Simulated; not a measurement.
# O bridging a bond of graphene in every 18 sites: bands and core levels, part 2 of 5

Aim: core-level components, unfolded bands and work function of O bridging a bond of graphene in every 18 sites.

DFT, PBEsol, plane-wave PAW, default files, scalar-relativistic.

So far, work function, upper face (eV): step 2 (the plain sheet) 4.34.

### 3. Relaxing the atoms

System of this step: C18O. The cell holds 19 atoms: 1 O and 18 C. Its edges and angles: a = 7.401 Å, b = 7.401 Å, c = 15.350 Å, α = 90.0°, β = 90.0°, γ = 120.0°. It derives from C. How the cell was made: modified sheet; group set over a bond; group: O. Vacuum lies along c.

The cut or typed positions aren't at rest, and spectra shift with geometry, so the relaxation comes first. A dipole correction cancels the field between unlike faces.

Input file input.yaml:

```yaml
crystal:
  lattice:
    - [7.401, 0.0, 0.0]
    - [-3.7005, 6.4094540134, 0.0]
    - [0.0, 0.0, 15.3499695381]
  atoms:
    - { symbol: O, position: [0.003315389, 0.168952185, 0.543973036], spin: 0.3 }
    - { symbol: C, position: [0.447891745, 0.8901359, 0.459877219] }
    - { symbol: C, position: [0.892949102, 0.11181587, 0.459230197], spin: 0.3 }
    - { symbol: C, position: [0.889473672, 0.441939227, 0.459225662], spin: 0.3 }
    - { symbol: C, position: [0.110663965, 0.556785651, 0.45904336] }
    - { symbol: C, position: [0.888316855, 0.774808812, 0.458961388], spin: 0.3 }
    - { symbol: C, position: [0.77485458, 0.556034818, 0.458929667] }
    - { symbol: C, position: [0.559518675, 0.112883448, 0.458743175], spin: 0.3 }
    - { symbol: C, position: [0.107115187, 0.220030426, 0.458639399], spin: 0.3 }
    - { symbol: C, position: [0.445104366, 0.556058667, 0.458576448] }
    - { symbol: C, position: [0.779985349, 0.887453583, 0.458330443], spin: 0.3 }
    - { symbol: C, position: [0.222874119, 0.442753336, 0.458183405], spin: 0.3 }
    - { symbol: C, position: [0.449541311, 0.223927568, 0.457727742] }
    - { symbol: C, position: [0.109375543, 0.891269116, 0.457672374] }
    - { symbol: C, position: [0.555321152, 0.778153796, 0.457567118], spin: 0.3 }
    - { symbol: C, position: [0.223522396, 0.778571344, 0.456970174] }
    - { symbol: C, position: [0.778855202, 0.221806256, 0.45676479], spin: 0.3 }
    - { symbol: C, position: [0.552341477, 0.44068997, 0.456661451] }
    - { symbol: C, position: [0.220080324, 0.110122727, 0.456026964], spin: 0.3 }
magnetization:
  spin_polarized: true
kpoints:
  mp_grid: { grid: [6, 6, 1] }
scf:
  occupations: { method: fermi_dirac, width: 0.03 }
  n_extra_bands: 15
hamiltonian:
  xc: pbesol
  pseudopotentials: { kind: paw }
output:
  forces: true
  write_potential: true
  volumetric_format: []
efield:
  axis: 3
  dipole_correction: true
relax:
  f_tol: 0.03
  max_steps: 45
```

Command:

```sh
dft run input.yaml --threads 8 --pin off --max-ram 12288MiB --backend cpu --events-out ev --progress --plain --runs-dir out
```

Numbers of over 12 decimals in the logs are rounded to 6 here.

The log of the run:

```text
Warning: the band count 54 (scf.n_extra_bands) hosts the net moment |M| = 3.3000 μB (N_el = 78) but caps the reachable moment at 2·n_bands − N_el = 30.0000 μB, below the 60 bands that the automatic rule leaves for it — a moment growing past the seed, or the majority channel's smearing tail, pins there with fewer empty majority states than that count leaves; raise or omit scf.n_extra_bands unless the cap is intended
[...]
Crystal: 19 atoms, lattice volume = 728.147 Å³
Basis set: ecut = 420 eV, 14307 PW (Γ), exchange–correlation on 100×100×216 points (8 copies of the dense FFT grid, shifted against one another)
Bands: 54, of which v1, the nominal top of the filled ones, is band 39 counted from 1 (38 counted from 0)
Symmetry: 1 space group operations
k-points: 20 of 36 (time reversal used)
[...]
Starting moments: Σ|m| = 3.3 μB on 11 of 19 sites
[...]
SCF iter   1: F=—  HF=-5005.620849 eV  |F-HF|=—  |Δ(HF+E_count)|=         —  Δρ=3.49e-2 (↑2.86e-2 ↓3.49e-2)  dr2=2.34e1  dr2_m=4.32e-1  M=0.045 μB ∫|m|=0.456 μB  β_m=0.30  ethr=3.10e-3  p=0.000 e·Å  D=5.86e-8 V/Å  ΔV_dip=-0.00 eV  dr2_dipole=2.21e-2  V_vac-E_F(+/−)=8.15/8.15 eV  ⟨swp⟩=15.9  Hψ=15247  notcnv=0  defer=51
efield: sawtooth ramp at fractional position 0.9500 (placed from the atoms, in the widest stretch of the axis that holds none; the zero of the levels goes with the place), width 0.1000; the density the first Hamiltonian is built on has a dipole p = 0.000 e·Å; the dipole correction subtracts the counter field D = 5.86e-8 V/Å, which shifts the + side's vacuum level by -0.00 eV against the − side's; the planar-averaged density in the ramp window peaks in size at 5.8e-7 e/Å³
[...]
spin=Collinear: Resta preconditioning applied to the charge; magnetization (m = ρ↑ − ρ↓) channel mixes plain (no charge-response kernel on spin).
SCF iter   2: F=—  HF=-4999.996004 eV  |F-HF|=—  |Δ(HF+E_count)|=    5.62e0  Δρ=2.24e-2 (↑1.84e-2 ↓2.24e-2)  dr2=9.29e0  dr2_m=2.22e-1  M=0.029 μB ∫|m|=0.365 μB  β_m=0.30  ethr=3.10e-3  p=-0.089 e·Å  D=-2.22e-2 V/Å  ΔV_dip=0.34 eV  dr2_dipole=1.42e-3  V_vac-E_F(+/−)=7.01/6.67 eV  ⟨swp⟩=2.3  Hψ=4280  notcnv=0  defer=385  κ⁻¹=1.0e0(r=1)
[...]
SCF iter   7: F=—  HF=-4996.624703 eV  |F-HF|=—  |Δ(HF+E_count)|=   6.08e-3  Δρ=1.16e-3 (↑1.16e-3 ↓1.15e-3)  dr2=1.26e-4  dr2_m=8.90e-3  M=0.004 μB ∫|m|=0.142 μB  β_m=0.30  ethr=8.63e-7  p=-0.180 e·Å  D=-4.49e-2 V/Å  ΔV_dip=0.69 eV  dr2_dipole=2.55e-7  V_vac-E_F(+/−)=4.89/4.21 eV  ⟨swp⟩=2.1  Hψ=3262  notcnv=0  defer=356
[...]
spin-set hold released at iteration 7 (site moments contracting): the magnetisation degrees of freedom join the quasi-Newton model from the next iteration; the mixer history was flushed
SCF iter   8: F=—  HF=-4996.627885 eV  |F-HF|=—  |Δ(HF+E_count)|=   3.18e-3  Δρ=8.55e-4 (↑8.55e-4 ↓8.46e-4)  dr2=5.21e-5  dr2_m=4.81e-3  M=0.003 μB ∫|m|=0.123 μB  β_m=0.65  ethr=1.62e-7  p=-0.180 e·Å  D=-4.47e-2 V/Å  ΔV_dip=0.69 eV  dr2_dipole=1.63e-7  V_vac-E_F(+/−)=4.89/4.21 eV  ⟨swp⟩=2.1  Hψ=3429  notcnv=0  defer=355
density mixer auto → msr1: gapped (density of states about μ 0.20 of a free-electron gas's, 68 screened modes)
SCF iter   9: F=—  HF=-4996.631824 eV  |F-HF|=—  |Δ(HF+E_count)|=   3.94e-3  Δρ=1.65e-4 (↑1.02e-4 ↓1.65e-4)  dr2=2.96e-4  dr2_m=9.06e-5  M=0.000 μB ∫|m|=0.058 μB  β_m=0.65  ethr=2.88e-8  p=-0.179 e·Å  D=-4.44e-2 V/Å  ΔV_dip=0.68 eV  dr2_dipole=2.86e-6  V_vac-E_F(+/−)=4.89/4.20 eV  ⟨swp⟩=12.6  Hψ=21216  notcnv=0
[...]
SCF iter  17: F=-4996.631949 eV  HF=-4996.631949 eV  |F-HF|=7.71e-10  |Δ(HF+E_count)|=   6.97e-9  Δρ=8.79e-7 (↑8.79e-7 ↓7.83e-7)  dr2=2.88e-9  dr2_m=4.17e-9  M=-0.000 μB ∫|m|=0.000 μB  ethr=1.46e-10  p=-0.180 e·Å  D=-4.46e-2 V/Å  ΔV_dip=0.68 eV  dr2_dipole=4.03e-12  V_vac-E_F(+/−)=4.89/4.20 eV  ⟨swp⟩=6.8  Hψ=13509  notcnv=0
WARN: the starting moments were not kept: the SCF closed with an absolute magnetisation of 1.6e-4 μB, where they sum to 3.3 μB in size (11 sites). That is at most 0.1 of that sum. Measured as dr2_m measures the in/out step, that magnetisation stands 2.1e-9 eV from none, at or under the dr2_threshold of 2.3e-5 eV: it is no larger than a step whose dr2_m would equal this threshold. The system may hold no moment; this S [...]
SCF 1 converged in 17 iterations: F = -4996.631949 eV  dr2 = 2.88e-9
[...]
relax step   1: F+E_penalty+E_count = -4996.63194903 eV  Δ(F+E_penalty+E_count) = +0.000e0 eV  max|allowed force component| = 3.841e0 eV/Å  Δτ_max = 0.0000 Å  (17 SCF iters, dr2 threshold 2.25e-5 eV, accepted)
[...]
Starting moments: Σ|m| = 3.3 μB on 11 of 19 sites; this step starts from the density that it was given
[...]
iter 1 solved again at ethr=7.37e-4 eV; its pass at ethr=3.10e-3 eV (dr2=5.75e-1 eV) is discarded
SCF iter   1: F=—  HF=-4997.801493 eV  |F-HF|=—  |Δ(HF+E_count)|=         —  Δρ=7.66e-3 (↑6.93e-3 ↓7.66e-3)  dr2=5.74e-1  dr2_m=8.00e-3  M=0.000 μB ∫|m|=0.047 μB  β_m=0.30  ethr=7.37e-4  p=-0.180 e·Å  D=-4.46e-2 V/Å  ΔV_dip=0.68 eV  dr2_dipole=6.92e-4  V_vac-E_F(+/−)=4.92/4.24 eV  ⟨swp⟩=1.0  Hψ=11731  notcnv=0  defer=322
efield: sawtooth ramp at fractional position 0.9500 (handed on by an earlier solve), width 0.1000; the density the first Hamiltonian is built on has a dipole p = -0.180 e·Å; the dipole correction subtracts the counter field D = -4.46e-2 V/Å, which shifts the + side's vacuum level by +0.68 eV against the − side's; the planar-averaged density in the ramp window peaks in size at 5.5e-7 e/Å³
[...]
SCF iter   2: F=—  HF=-4997.687493 eV  |F-HF|=—  |Δ(HF+E_count)|=   1.14e-1  Δρ=5.01e-3 (↑4.47e-3 ↓5.01e-3)  dr2=2.01e-1  dr2_m=4.56e-3  M=0.000 μB ∫|m|=0.035 μB  β_m=0.30  ethr=7.36e-4  p=-0.168 e·Å  D=-4.19e-2 V/Å  ΔV_dip=0.64 eV  dr2_dipole=4.88e-5  V_vac-E_F(+/−)=4.90/4.26 eV  ⟨swp⟩=2.5  Hψ=2882  notcnv=0  defer=322  κ⁻¹=1.0e0(r=1)
density mixer auto → broyden: gapped, where msr1 would fit the directions that read negative (density of states about μ 0.17 of a free-electron gas's, 68 screened modes)
SCF iter   3: F=—  HF=-4997.645441 eV  |F-HF|=—  |Δ(HF+E_count)|=   4.21e-2  Δρ=1.62e-3 (↑1.56e-3 ↓1.62e-3)  dr2=1.64e-2  dr2_m=9.58e-4  M=0.000 μB ∫|m|=0.018 μB  β_m=0.30  ethr=2.57e-4  p=-0.180 e·Å  D=-4.46e-2 V/Å  ΔV_dip=0.68 eV  dr2_dipole=3.97e-5  V_vac-E_F(+/−)=4.95/4.26 eV  ⟨swp⟩=2.0  Hψ=3614  notcnv=0  defer=341  κ⁻¹=8.1e-2(r=2)
[...]
SCF 2 converged in 9 iterations: F = -4997.647373 eV  dr2 = 5.86e-8
[...]
relax step   2: F+E_penalty+E_count = -4997.64737338 eV  Δ(F+E_penalty+E_count) = -1.015e0 eV  max|allowed force component| = 1.699e0 eV/Å  Δτ_max = 0.1598 Å  (9 SCF iters, dr2 threshold 1.00e-4 eV, accepted)
SCF iter   1: F=—  HF=-4997.906740 eV  |F-HF|=—  |Δ(HF+E_count)|=         —  Δρ=4.19e-3 (↑3.84e-3 ↓4.19e-3)  dr2=2.11e-1  dr2_m=2.08e-3  M=0.000 μB ∫|m|=0.026 μB  β_m=0.30  ethr=2.50e-3  p=-0.188 e·Å  D=-4.68e-2 V/Å  ΔV_dip=0.72 eV  dr2_dipole=1.12e-3  V_vac-E_F(+/−)=4.98/4.26 eV  ⟨swp⟩=4.3  Hψ=5491  notcnv=0  defer=336
[...]
SCF iter   9: F=-4997.843837 eV  HF=-4997.843837 eV  |F-HF|=2.31e-8  |Δ(HF+E_count)|=   3.37e-7  Δρ=2.24e-6 (↑1.67e-6 ↓2.24e-6)  dr2=2.05e-8  dr2_m=1.44e-8  M=0.000 μB ∫|m|=0.000 μB  ethr=2.95e-10  p=-0.178 e·Å  D=-4.42e-2 V/Å  ΔV_dip=0.68 eV  dr2_dipole=8.54e-11  V_vac-E_F(+/−)=4.96/4.28 eV  ⟨swp⟩=7.0  Hψ=14683  notcnv=0
[...]
SCF 3 converged in 9 iterations: F = -4997.843837 eV  dr2 = 2.05e-8
[...]
relax step   3: F+E_penalty+E_count = -4997.84383739 eV  Δ(F+E_penalty+E_count) = -1.965e-1 eV  max|allowed force component| = 1.054e0 eV/Å  Δτ_max = 0.1000 Å  (9 SCF iters, dr2 threshold 1.00e-4 eV, accepted)
[...]
relax step   4: F+E_penalty+E_count = -4997.87436770 eV  Δ(F+E_penalty+E_count) = -3.053e-2 eV  max|allowed force component| = 2.208e-1 eV/Å  Δτ_max = 0.0365 Å  (7 SCF iters, dr2 threshold 1.00e-4 eV, accepted)
[...]
relax step   5: F+E_penalty+E_count = -4997.87794508 eV  Δ(F+E_penalty+E_count) = -3.577e-3 eV  max|allowed force component| = 1.169e-1 eV/Å  Δτ_max = 0.0093 Å  (8 SCF iters, dr2 threshold 3.05e-6 eV, accepted)
SCF iter   1: F=—  HF=-4997.879213 eV  |F-HF|=—  |Δ(HF+E_count)|=         —  Δρ=2.59e-4 (↑2.36e-4 ↓2.59e-4)  dr2=1.09e-3  dr2_m=4.93e-6  M=0.000 μB ∫|m|=0.002 μB  β_m=0.30  ethr=1.60e-5  p=-0.157 e·Å  D=-3.90e-2 V/Å  ΔV_dip=0.60 eV  dr2_dipole=1.07e-7  V_vac-E_F(+/−)=4.89/4.29 eV  ⟨swp⟩=2.2  Hψ=4549  notcnv=0  defer=368
[...]
SCF iter   9: F=-4997.878862 eV  HF=-4997.878862 eV  |F-HF|=8.09e-11  |Δ(HF+E_count)|=  4.34e-10  Δρ=1.06e-7 (↑1.00e-7 ↓1.06e-7)  dr2=6.37e-11  dr2_m=4.34e-11  M=0.000 μB ∫|m|=0.000 μB  ethr=1.00e-12  p=-0.157 e·Å  D=-3.89e-2 V/Å  ΔV_dip=0.60 eV  dr2_dipole=2.88e-14  V_vac-E_F(+/−)=4.89/4.29 eV  ⟨swp⟩=4.7  Hψ=10722  notcnv=0
[...]
SCF 6 converged in 9 iterations: F = -4997.878862 eV  dr2 = 6.37e-11
relax step   6: F+E_penalty+E_count = -4997.87886170 eV  Δ(F+E_penalty+E_count) = -9.166e-4 eV  max|allowed force component| = 1.561e-2 eV/Å  Δτ_max = 0.0046 Å  (9 SCF iters, accepted)
NSCF: frozen V_eff on 20 k-points
the band table was solved once a step of the walk had ended and its energy, with any forces and stress, was formed, with the checks that follow a solve (16654 applications of the Hamiltonian). They found nothing against the state; the energy, forces and stress were not computed again (output.eigenvalues in the input reference)
[...]
SCF converged after 9 iterations
Stability not checked: this state was not tested for a lower state beside it, because the mixer in use, unlike msr1, does not test its closes by its own steps (another_mixer; see scf.mixing.algorithm and scf.lower_state_search)
Magnetization: 0.0000 μB (39.0000 up, 39.0000 down)
Absolute magnetization: 0.0000 μB (∫|ρ↑−ρ↓|, with the PAW one-centre terms)
[...]
Per-site moments (μB) at R_I (Å): [(1.0679283809336473e-7, 0.594709), (-2.5964318067233935e-7, 0.582804), (1.5589356055104345e-7, 0.594709), (4.2654189926628547e-7, 0.577148), (-3.4545742429388136e-7, 0.577138), (3.9309399245457416e-7, 0.577142), (-2.7519722824356446e-7, 0.582804), (4.2730719068257875e-7, 0.581254), (-5.809411253429925e-8, 0.594711), (-3.562736131869321e-7, 0.581245), (-4.81606674088264e-7, 0.577142), (3.556536117753295e-7, 0.577138), (-3.522035723855166e-7, 0.581233), (-3.4876521664255435e-7, 0.577132), (4.2876120129224373e-7, 0.581251), (1.9848054926954472e-7, 0.582804), (-5.183932495355897e-7, 0.577148), (2.604585706393199e-7, 0.582804), (3.647565705609143e-7, 0.577132)]
Free energy (F): -4997.878862 eV
[...]
Internal energy: -4997.877630 eV  (E = F + TS)
E sigma→0 (E₀):  -4997.878246 eV
Entropy (-TS):   -0.001232 eV (-0.065 meV/atom)
Fermi energy:    -1.959301 eV
Dipole field:    D = -0.038930 V/Å  (p = -0.156652 e·Å, saw-weighted, corrected)
Work function:   Φ+ = 4.8894 eV   Φ− = 4.2918 eV
Levels:          The Fermi level and band energies are counted from a zero that moves with the ramp; work functions are not
[...]
--- Forces (eV/Å), atoms counted from 1 ---
  atom   1  O     -0.00192377     0.00115809     0.00856550
  atom   2  C      0.00712030     0.00360928    -0.00060149
  atom   3  C     -0.01317114    -0.01163277    -0.00775367
  atom   4  C      0.00194705     0.00540200    -0.00333316
  atom   5  C     -0.00735738     0.00090132    -0.00190944
  atom   6  C      0.00771312     0.00079108    -0.00122907
  atom   7  C      0.00927180     0.00420785    -0.00265592
  atom   8  C     -0.00247461     0.00028291     0.00239548
  atom   9  C      0.01561161     0.00547196    -0.00662653
  atom  10  C      0.00104649     0.00313066     0.00224016
  atom  11  C     -0.00417539     0.00556946     0.00253421
  atom  12  C      0.00424676    -0.00389957     0.00273695
  atom  13  C      0.00400397     0.00070773     0.00212641
  atom  14  C     -0.00389158    -0.00696524    -0.00079000
  atom  15  C     -0.00056662    -0.00128839     0.00231248
  atom  16  C     -0.00796238    -0.00559912    -0.00256593
  atom  17  C      0.00130635    -0.00496852     0.00267402
  atom  18  C     -0.00672039    -0.00419253    -0.00119523
  atom  19  C     -0.00402413     0.00731421     0.00307222
  max |Σ_I F_I| component: 3.01e-6 eV/Å
--- Band table (eV; the first three rows and the last of 40) ---
  k-point 0 ↑: bands = [... 35 lower, -5.0593, -4.5155, -3.0485, -2.0187, -1.8999, -0.9437, 1.0903, 1.6180, ... 11 higher]
  k-point 1 ↑: bands = [... 35 lower, -5.2137, -4.4858, -3.3354, -2.5670, -1.5115, -0.6020, 1.0259, 1.6922, ... 11 higher]
  k-point 2 ↑: bands = [... 35 lower, -4.9138, -4.6043, -3.8469, -3.2603, -1.0816, -0.0222, 0.6370, 0.8619, ... 11 higher]
  k-point 19 ↓: bands = [... 35 lower, -4.6066, -4.4308, -4.2189, -3.7163, -0.7798, 0.0336, 0.5485, 0.5518, ... 11 higher]
--- Relaxed structure (6 steps of the walk, 6 accepted, 0 SCFs on fresh bases) ---
  F+E_penalty+E_count = -4997.87886170 eV   max|allowed force component| = 1.561e-2 eV/Å
  atoms:
    - { symbol: O, position: [0.000629884, 0.166513, 0.555064] }
    - { symbol: C, position: [0.444602, 0.888549, 0.453003] }
    - { symbol: C, position: [0.882735, 0.107618, 0.475075] }
    - { symbol: C, position: [0.887862, 0.442843, 0.457372] }
    - { symbol: C, position: [0.113308, 0.555564, 0.457358] }
    - { symbol: C, position: [0.887851, 0.777511, 0.457344] }
    - { symbol: C, position: [0.776964, 0.554731, 0.454449] }
    - { symbol: C, position: [0.556025, 0.111569, 0.452262] }
    - { symbol: C, position: [0.118443, 0.225469, 0.475054] }
    - { symbol: C, position: [0.445140, 0.556124, 0.452255] }
    - { symbol: C, position: [0.775376, 0.883285, 0.458147] }
    - { symbol: C, position: [0.225783, 0.449791, 0.458144] }
    - { symbol: C, position: [0.445140, 0.221502, 0.452252] }
    - { symbol: C, position: [0.113304, 0.890237, 0.457332] }
    - { symbol: C, position: [0.556016, 0.776942, 0.452259] }
    - { symbol: C, position: [0.224196, 0.778348, 0.454436] }
    - { symbol: C, position: [0.775382, 0.224592, 0.458167] }
    - { symbol: C, position: [0.556558, 0.444524, 0.453008] }
    - { symbol: C, position: [0.225785, 0.108482, 0.458123] }
```

Wall time 6.7 min (8 threads of Arm Neoverse N1, shared host); peak memory 2.4 GiB; 53 min of CPU time.

The steps of the relaxation:

```csv
step,energy less that of the first step (eV),largest force component (eV/Å)
1,0.0000,3.8405
2,-1.0154,1.6990
3,-1.2119,1.0537
4,-1.2424,0.2208
5,-1.2460,0.1169
6,-1.2469,0.0156
```

The atoms that moved most (Å):

```csv
atom,dx,dy,dz,length
C9,0.064,0.035,0.252,0.262
C3,-0.060,-0.027,0.243,0.252
O1,-0.011,-0.016,0.170,0.171
C2,-0.018,-0.010,-0.106,0.108
C8,-0.021,-0.008,-0.099,0.102
C10,0.000,0.000,-0.097,0.097
C13,-0.024,-0.016,-0.084,0.089
C15,0.010,-0.008,-0.081,0.082
```

This step gave:

```yaml
free_energy: -4997.8789 eV
energy_at_zero_smearing: -4997.8782 eV
smearing_term_ts: 0.001232 eV
fermi_energy: -1.959 eV
symmetry_operations: 1
work_function_upper_face: 4.889 eV
work_function_lower_face: 4.292 eV
```

The relaxation ends 66 meV an atom lower, with a largest force component of 0.016 eV/Å. No moment survives the cycle: this start ends non-magnetic.

(Continued in part 3 of 5.)

[Logs are printed without paths, hosts, clocks, repeated set-up lines and the standing remarks that a program may print on its own settings, such as how far it seeks lower states.]

[Hosts, paths, dates, database ids (printed as entryN), source tags and the programs' standing remarks are cut or masked in the printed files.]

[Maps of the electrostatic potential energy from the program leave out the sawtooth potential of an applied field or a dipole correction, so their vacuum need not be flat; work functions include it.]
